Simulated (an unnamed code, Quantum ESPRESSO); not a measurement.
# Ballistic transmission: 1 layers of graphene between Cu(111) leads, 2.3 Å off each face, part 2 of 3

Wanted: the transmission near the Fermi level and the conductance of this junction: 1 layers of graphene between Cu(111) leads, 2.3 Å off each face.

Quantum ESPRESSO 7.5; plane-wave DFT, PBE, GBRV ultrasoft pseudopotentials; cross-check by the unnamed code with PAW datasets.

So far. Step 2 (SCF with pw.x): The run needed 19 iterations to bring the estimated error under 1e-07 Ry; the largest force on any atom, held or free, is 0.51 eV/Å.

## (3) The open system

Level of this step: transmission by pwcond, lead and junction from one cell; plane-wave DFT, PBE, GBRV ultrasoft pseudopotentials (Quantum ESPRESSO).

prefixt takes both regions from one run: the lead from 0 to bdl, the scattering region from bdl to bds (units of alat). ikind = 1 puts the same lead on both sides. The program's T_tot counts both spins in a run without spin; the tables below give T per spin.

Input file cond.in:

```
&inputcond
  outdir = './out'
  prefixt = 'scf'
  tran_file = 'cond.dat'
  bdl = 2.4494897430
  bds = 11.5851519353
  ikind = 1
  ewind = 4.0
  epsproj = 1e-05
  nz1 = 7
  energy0 = 0.4
  denergy = -0.4
/
10
  0.00000000 0.00000000 0.01562500
  0.00000000 0.12500000 0.09375000
  0.00000000 0.25000000 0.09375000
  0.00000000 0.37500000 0.09375000
  0.00000000 0.50000000 0.04687500
  0.12500000 0.25000000 0.09375000
  0.12500000 0.37500000 0.18750000
  0.12500000 0.50000000 0.18750000
  0.25000000 0.50000000 0.09375000
  0.25000000 0.62500000 0.09375000
3
```

Launch:

```console
OMP_NUM_THREADS=1 mpirun -n 4 pwcond.x -in cond.in > cond.out
```

The log of the run:

```text
[banner, memory and clock lines left out]
Program PWCOND v.7.5 starts

          URL

     ./out/scf.save/

     IMPORTANT: XC functional enforced from input :
     Exchange-correlation= PBE
                           (   1   4   3   4   0   0   0)
     Any further DFT definition will be discarded
     Please, verify this is what you really want

     Check: negative core charge=   -0.000001
     Reading collected, re-writing distributed wavefunctions

===== INPUT FILE containing all the regions =====

     GEOMETRY:

     lattice parameter (alat)  =       4.8639  a.u.
     the volume                =    1154.4845 (a.u.)^3
     the cross section         =      20.4881 (a.u.)^2
     l of the unit cell        =      11.5852 (alat)
     number of atoms/cell      =           15
     number of atomic types    =            2

     crystal axes: (cart. coord. in units of alat)
               a(1) = (  1.0000  0.0000  0.0000 )
               a(2) = (  0.5000  0.8660  0.0000 )
               a(3) = (  0.0000  0.0000 11.5852 )

   Cartesian axes

     site n.     atom                  positions (alat units)
          1        Cu     tau(  1)=(  0.0000  0.0000 11.5852  )
          2        Cu     tau(  2)=(  0.5000  0.2887  0.8165  )
          3        Cu     tau(  3)=(  1.0000  0.5774  1.6330  )
          4        Cu     tau(  4)=(  0.0000  0.0000  2.4495  )
          5        Cu     tau(  5)=(  0.5000  0.2887  3.2660  )
          6        Cu     tau(  6)=(  1.0000  0.5774  4.0825  )
          7        C      tau(  7)=(  1.0000  0.5774  4.9761  )
          8        C      tau(  8)=(  0.0000  0.0000  4.9761  )
          9        Cu     tau(  9)=(  1.0000  0.5774  5.8697  )
         10        Cu     tau( 10)=(  0.0000  0.0000  6.6862  )
         11        Cu     tau( 11)=(  0.5000  0.2887  7.5027  )
         12        Cu     tau( 12)=(  1.0000  0.5774  8.3192  )
         13        Cu     tau( 13)=(  0.0000  0.0000  9.1357  )
         14        Cu     tau( 14)=(  0.5000  0.2887  9.9522  )
         15        Cu     tau( 15)=(  1.0000  0.5774 10.7687  )

     nr1s                      =           20
     nr2s                      =           20
     nr3s                      =          240
     nr1sx                     =           20
     nr2sx                     =           20
     nr3sx                     =          240
     nr1                       =           24
     nr2                       =           24
     nr3                       =          256
     nr1x                      =           24
     nr2x                      =           24
     nr3x                      =          256

 _______________________________
  Radii of nonlocal spheres:

     type       ibeta     ang. mom.          radius (alat units)
       Cu         1         0                    0.3212
       Cu         2         0                    0.3212
       Cu         3         1                    0.3212
       Cu         4         1                    0.3212
       Cu         5         2                    0.3212
       Cu         6         2                    0.3212
       C          1         0                    0.2709
       C          2         0                    0.2709
       C          3         1                    0.2709
       C          4         1                    0.2709
----- General information -----

--- T calc. with identical leads (ikind=1) ---

     nrx                       =           20
     nry                       =           20
     nz1                       =            7

     energy0               =         4.0E-01
     denergy               =        -4.0E-01
     nenergy               =          3
     ecut2d                =         4.0E+01
     ewind                 =         4.0E+00
     epsproj               =         1.0E-05

     number of k_|| points=   10
                       cryst. coord.
        k(    1) = (   0.0000000   0.0000000), wk =   0.0156250
        k(    2) = (   0.0000000   0.1250000), wk =   0.0937500
        k(    3) = (   0.0000000   0.2500000), wk =   0.0937500
        k(    4) = (   0.0000000   0.3750000), wk =   0.0937500
        k(    5) = (   0.0000000   0.5000000), wk =   0.0468750
        k(    6) = (   0.1250000   0.2500000), wk =   0.0937500
        k(    7) = (   0.1250000   0.3750000), wk =   0.1875000
        k(    8) = (   0.1250000   0.5000000), wk =   0.1875000
        k(    9) = (   0.2500000   0.5000000), wk =   0.0937500
        k(   10) = (   0.2500000   0.6250000), wk =   0.0937500
----- Information about left/right lead -----

     nocros                   =           18
     noins                    =           36
     norb                     =           72
     norbf                    =          214
     nrz                      =           51

      iorb      type   ibeta   ang. mom.   m       position (alat)
        1        1       1        0        1   taunew(   1)=(  0.0000  0.0000  0.0000)
        2        1       2        0        1   taunew(   2)=(  0.0000  0.0000  0.0000)
        3        1       3        1        1   taunew(   3)=(  0.0000  0.0000  0.0000)
        4        1       3        1        2   taunew(   4)=(  0.0000  0.0000  0.0000)
        5        1       3        1        3   taunew(   5)=(  0.0000  0.0000  0.0000)
        6        1       4        1        1   taunew(   6)=(  0.0000  0.0000  0.0000)
        7        1       4        1        2   taunew(   7)=(  0.0000  0.0000  0.0000)
        8        1       4        1        3   taunew(   8)=(  0.0000  0.0000  0.0000)
        9        1       5        2        1   taunew(   9)=(  0.0000  0.0000  0.0000)
       10        1       5        2        2   taunew(  10)=(  0.0000  0.0000  0.0000)
       11        1       5        2        3   taunew(  11)=(  0.0000  0.0000  0.0000)
       12        1       5        2        4   taunew(  12)=(  0.0000  0.0000  0.0000)
       13        1       5        2        5   taunew(  13)=(  0.0000  0.0000  0.0000)
       14        1       6        2        1   taunew(  14)=(  0.0000  0.0000  0.0000)
       15        1       6        2        2   taunew(  15)=(  0.0000  0.0000  0.0000)
       16        1       6        2        3   taunew(  16)=(  0.0000  0.0000  0.0000)
       17        1       6        2        4   taunew(  17)=(  0.0000  0.0000  0.0000)
       18        1       6        2        5   taunew(  18)=(  0.0000  0.0000  0.0000)
       19        1       1        0        1   taunew(  19)=(  0.5000  0.2887  0.8165)
       20        1       2        0        1   taunew(  20)=(  0.5000  0.2887  0.8165)
       21        1       3        1        1   taunew(  21)=(  0.5000  0.2887  0.8165)
[...]
150        1       4        1        3   taunew( 150)=(  0.0000  0.0000  6.6862)
      151        1       5        2        1   taunew( 151)=(  0.0000  0.0000  6.6862)
      152        1       5        2        2   taunew( 152)=(  0.0000  0.0000  6.6862)
      153        1       5        2        3   taunew( 153)=(  0.0000  0.0000  6.6862)
      154        1       5        2        4   taunew( 154)=(  0.0000  0.0000  6.6862)
      155        1       5        2        5   taunew( 155)=(  0.0000  0.0000  6.6862)
      156        1       6        2        1   taunew( 156)=(  0.0000  0.0000  6.6862)
      157        1       6        2        2   taunew( 157)=(  0.0000  0.0000  6.6862)
      158        1       6        2        3   taunew( 158)=(  0.0000  0.0000  6.6862)
      159        1       6        2        4   taunew( 159)=(  0.0000  0.0000  6.6862)
      160        1       6        2        5   taunew( 160)=(  0.0000  0.0000  6.6862)
      161        1       1        0        1   taunew( 161)=(  0.5000  0.2887  7.5027)
      162        1       2        0        1   taunew( 162)=(  0.5000  0.2887  7.5027)
      163        1       3        1        1   taunew( 163)=(  0.5000  0.2887  7.5027)
      164        1       3        1        2   taunew( 164)=(  0.5000  0.2887  7.5027)
      165        1       3        1        3   taunew( 165)=(  0.5000  0.2887  7.5027)
      166        1       4        1        1   taunew( 166)=(  0.5000  0.2887  7.5027)
      167        1       4        1        2   taunew( 167)=(  0.5000  0.2887  7.5027)
      168        1       4        1        3   taunew( 168)=(  0.5000  0.2887  7.5027)
      169        1       5        2        1   taunew( 169)=(  0.5000  0.2887  7.5027)
      170        1       5        2        2   taunew( 170)=(  0.5000  0.2887  7.5027)
      171        1       5        2        3   taunew( 171)=(  0.5000  0.2887  7.5027)
      172        1       5        2        4   taunew( 172)=(  0.5000  0.2887  7.5027)
      173        1       5        2        5   taunew( 173)=(  0.5000  0.2887  7.5027)
      174        1       6        2        1   taunew( 174)=(  0.5000  0.2887  7.5027)
      175        1       6        2        2   taunew( 175)=(  0.5000  0.2887  7.5027)
      176        1       6        2        3   taunew( 176)=(  0.5000  0.2887  7.5027)
      177        1       6        2        4   taunew( 177)=(  0.5000  0.2887  7.5027)
      178        1       6        2        5   taunew( 178)=(  0.5000  0.2887  7.5027)
      179        1       1        0        1   taunew( 179)=(  1.0000  0.5774  8.3192)
      180        1       2        0        1   taunew( 180)=(  1.0000  0.5774  8.3192)
      181        1       3        1        1   taunew( 181)=(  1.0000  0.5774  8.3192)
      182        1       3        1        2   taunew( 182)=(  1.0000  0.5774  8.3192)
      183        1       3        1        3   taunew( 183)=(  1.0000  0.5774  8.3192)
      184        1       4        1        1   taunew( 184)=(  1.0000  0.5774  8.3192)
      185        1       4        1        2   taunew( 185)=(  1.0000  0.5774  8.3192)
      186        1       4        1        3   taunew( 186)=(  1.0000  0.5774  8.3192)
      187        1       5        2        1   taunew( 187)=(  1.0000  0.5774  8.3192)
      188        1       5        2        2   taunew( 188)=(  1.0000  0.5774  8.3192)
      189        1       5        2        3   taunew( 189)=(  1.0000  0.5774  8.3192)
      190        1       5        2        4   taunew( 190)=(  1.0000  0.5774  8.3192)
      191        1       5        2        5   taunew( 191)=(  1.0000  0.5774  8.3192)
      192        1       6        2        1   taunew( 192)=(  1.0000  0.5774  8.3192)
      193        1       6        2        2   taunew( 193)=(  1.0000  0.5774  8.3192)
      194        1       6        2        3   taunew( 194)=(  1.0000  0.5774  8.3192)
      195        1       6        2        4   taunew( 195)=(  1.0000  0.5774  8.3192)
      196        1       6        2        5   taunew( 196)=(  1.0000  0.5774  8.3192)
      197        1       1        0        1   taunew( 197)=(  0.0000  0.0000  9.1357)
      198        1       2        0        1   taunew( 198)=(  0.0000  0.0000  9.1357)
      199        1       3        1        1   taunew( 199)=(  0.0000  0.0000  9.1357)
      200        1       3        1        2   taunew( 200)=(  0.0000  0.0000  9.1357)
      201        1       3        1        3   taunew( 201)=(  0.0000  0.0000  9.1357)
      202        1       4        1        1   taunew( 202)=(  0.0000  0.0000  9.1357)
      203        1       4        1        2   taunew( 203)=(  0.0000  0.0000  9.1357)
      204        1       4        1        3   taunew( 204)=(  0.0000  0.0000  9.1357)
      205        1       5        2        1   taunew( 205)=(  0.0000  0.0000  9.1357)
      206        1       5        2        2   taunew( 206)=(  0.0000  0.0000  9.1357)
      207        1       5        2        3   taunew( 207)=(  0.0000  0.0000  9.1357)
      208        1       5        2        4   taunew( 208)=(  0.0000  0.0000  9.1357)
      209        1       5        2        5   taunew( 209)=(  0.0000  0.0000  9.1357)
      210        1       6        2        1   taunew( 210)=(  0.0000  0.0000  9.1357)
      211        1       6        2        2   taunew( 211)=(  0.0000  0.0000  9.1357)
      212        1       6        2        3   taunew( 212)=(  0.0000  0.0000  9.1357)
      213        1       6        2        4   taunew( 213)=(  0.0000  0.0000  9.1357)
      214        1       6        2        5   taunew( 214)=(  0.0000  0.0000  9.1357)
 ngper, shell number =           61           9
 ngper, n2d =           61          56
---  E-Ef =    0.4000000  k =    0.0000000   0.0000000
---  ie =          1  ik =          1
 Nchannels of the left tip =            0
 Right moving states:
   k1(2pi/a)   k2(2pi/a)   E-Ef (eV)
 Left moving states:
   k1(2pi/a)   k2(2pi/a)   E-Ef (eV)

 to transmit
          E-Ef(ev), T =    0.4000000   0.0000000
---  E-Ef =    0.0000000  k =    0.0000000   0.0000000
---  ie =          2  ik =          1
 Nchannels of the left tip =            0
 Right moving states:
   k1(2pi/a)   k2(2pi/a)   E-Ef (eV)
 Left moving states:
   k1(2pi/a)   k2(2pi/a)   E-Ef (eV)

 to transmit
          E-Ef(ev), T =    0.0000000   0.0000000
---  E-Ef =   -0.4000000  k =    0.0000000   0.0000000
---  ie =          3  ik =          1
 Nchannels of the left tip =            0
 Right moving states:
   k1(2pi/a)   k2(2pi/a)   E-Ef (eV)
 Left moving states:
   k1(2pi/a)   k2(2pi/a)   E-Ef (eV)

 to transmit
          E-Ef(ev), T =   -0.4000000   0.0000000
 ngper, shell number =           61          34
 ngper, n2d =           61          61
[... further energies and points left out ...]
---  E-Ef =    0.4000000  k =    0.2500000   0.6250000
---  ie =          1  ik =         10
 Nchannels of the left tip =            0
 Right moving states:
   k1(2pi/a)   k2(2pi/a)   E-Ef (eV)
 Left moving states:
   k1(2pi/a)   k2(2pi/a)   E-Ef (eV)

 to transmit
          E-Ef(ev), T =    0.4000000   0.0000000
---  E-Ef =    0.0000000  k =    0.2500000   0.6250000
---  ie =          2  ik =         10
 Nchannels of the left tip =            0
 Right moving states:
   k1(2pi/a)   k2(2pi/a)   E-Ef (eV)
 Left moving states:
   k1(2pi/a)   k2(2pi/a)   E-Ef (eV)

 to transmit
          E-Ef(ev), T =    0.0000000   0.0000000
---  E-Ef =   -0.4000000  k =    0.2500000   0.6250000
---  ie =          3  ik =         10
 Nchannels of the left tip =            0
 Right moving states:
   k1(2pi/a)   k2(2pi/a)   E-Ef (eV)
 Left moving states:
   k1(2pi/a)   k2(2pi/a)   E-Ef (eV)

 to transmit
          E-Ef(ev), T =   -0.4000000   0.0000000
   T_tot     0.40000      0.76515E+00
   T_tot     0.00000      0.67544E+00
   T_tot    -0.40000      0.71776E+00

Note: The following floating-point exceptions are signalling: IEEE_UNDERFLOW_FLAG
Note: The following floating-point exceptions are signalling: IEEE_UNDERFLOW_FLAG
Note: The following floating-point exceptions are signalling: IEEE_UNDERFLOW_FLAG
Note: The following floating-point exceptions are signalling: IEEE_UNDERFLOW_FLAG
```

Numbers from this step:

| Property | Result |
| --- | --- |
| lead channels at the Fermi level, one spin | 0.8906 |
| transmission at the Fermi level, one spin | 0.3377 |
| conductance | 0.3377 G₀ |

Per spin; mean over the k mesh across the current. Open channels, zone mean against energy, zero at the Fermi level:

| energy (eV) | open channels, zone mean |
| --- | --- |
| -0.400 | 0.797 |
| 0.000 | 0.891 |
| 0.400 | 0.891 |

Per spin; mean over the k mesh across the current. Table of transmission, zone mean by energy, zero at the Fermi level:

| energy (eV) | transmission, zone mean |
| --- | --- |
| -0.400 | 0.359 |
| 0.000 | 0.338 |
| 0.400 | 0.383 |

At 0.000 eV; k in fractions of b1, b2. Transmission by k point:

| k1 | k2 | weight | t | channels |
| --- | --- | --- | --- | --- |
| 0 | 0 | 0.01562 | 0 | 0 |
| 0 | 0.125 | 0.09375 | 0.1984 | 1 |
| 0 | 0.25 | 0.09375 | 0.4768 | 1 |
| 0 | 0.375 | 0.09375 | 0.3087 | 1 |
| 0 | 0.5 | 0.04688 | 0.6561 | 1 |
| 0.125 | 0.25 | 0.09375 | 0.4448 | 1 |
| 0.125 | 0.375 | 0.1875 | 0.4567 | 1 |
| 0.125 | 0.5 | 0.1875 | 0.4548 | 1 |
| 0.25 | 0.5 | 0.09375 | 0.02268 | 1 |
| 0.25 | 0.625 | 0.09375 | 0 | 0 |

At no point does T exceed the number of channels.

(Part 2 of 3 ends here.)

[Logs are printed without paths, hosts, clocks, repeated set-up lines and the standing remarks that a program may print on its own settings, such as how far it seeks lower states.]

[Hosts, paths, dates, database ids (printed as entryN), source tags and the programs' standing remarks are cut or masked in the printed files.]

[Maps of the electrostatic potential energy from the unnamed code leave out the sawtooth potential of an applied field or a dipole correction, so their vacuum need not be flat; planar profiles and work functions include it.]
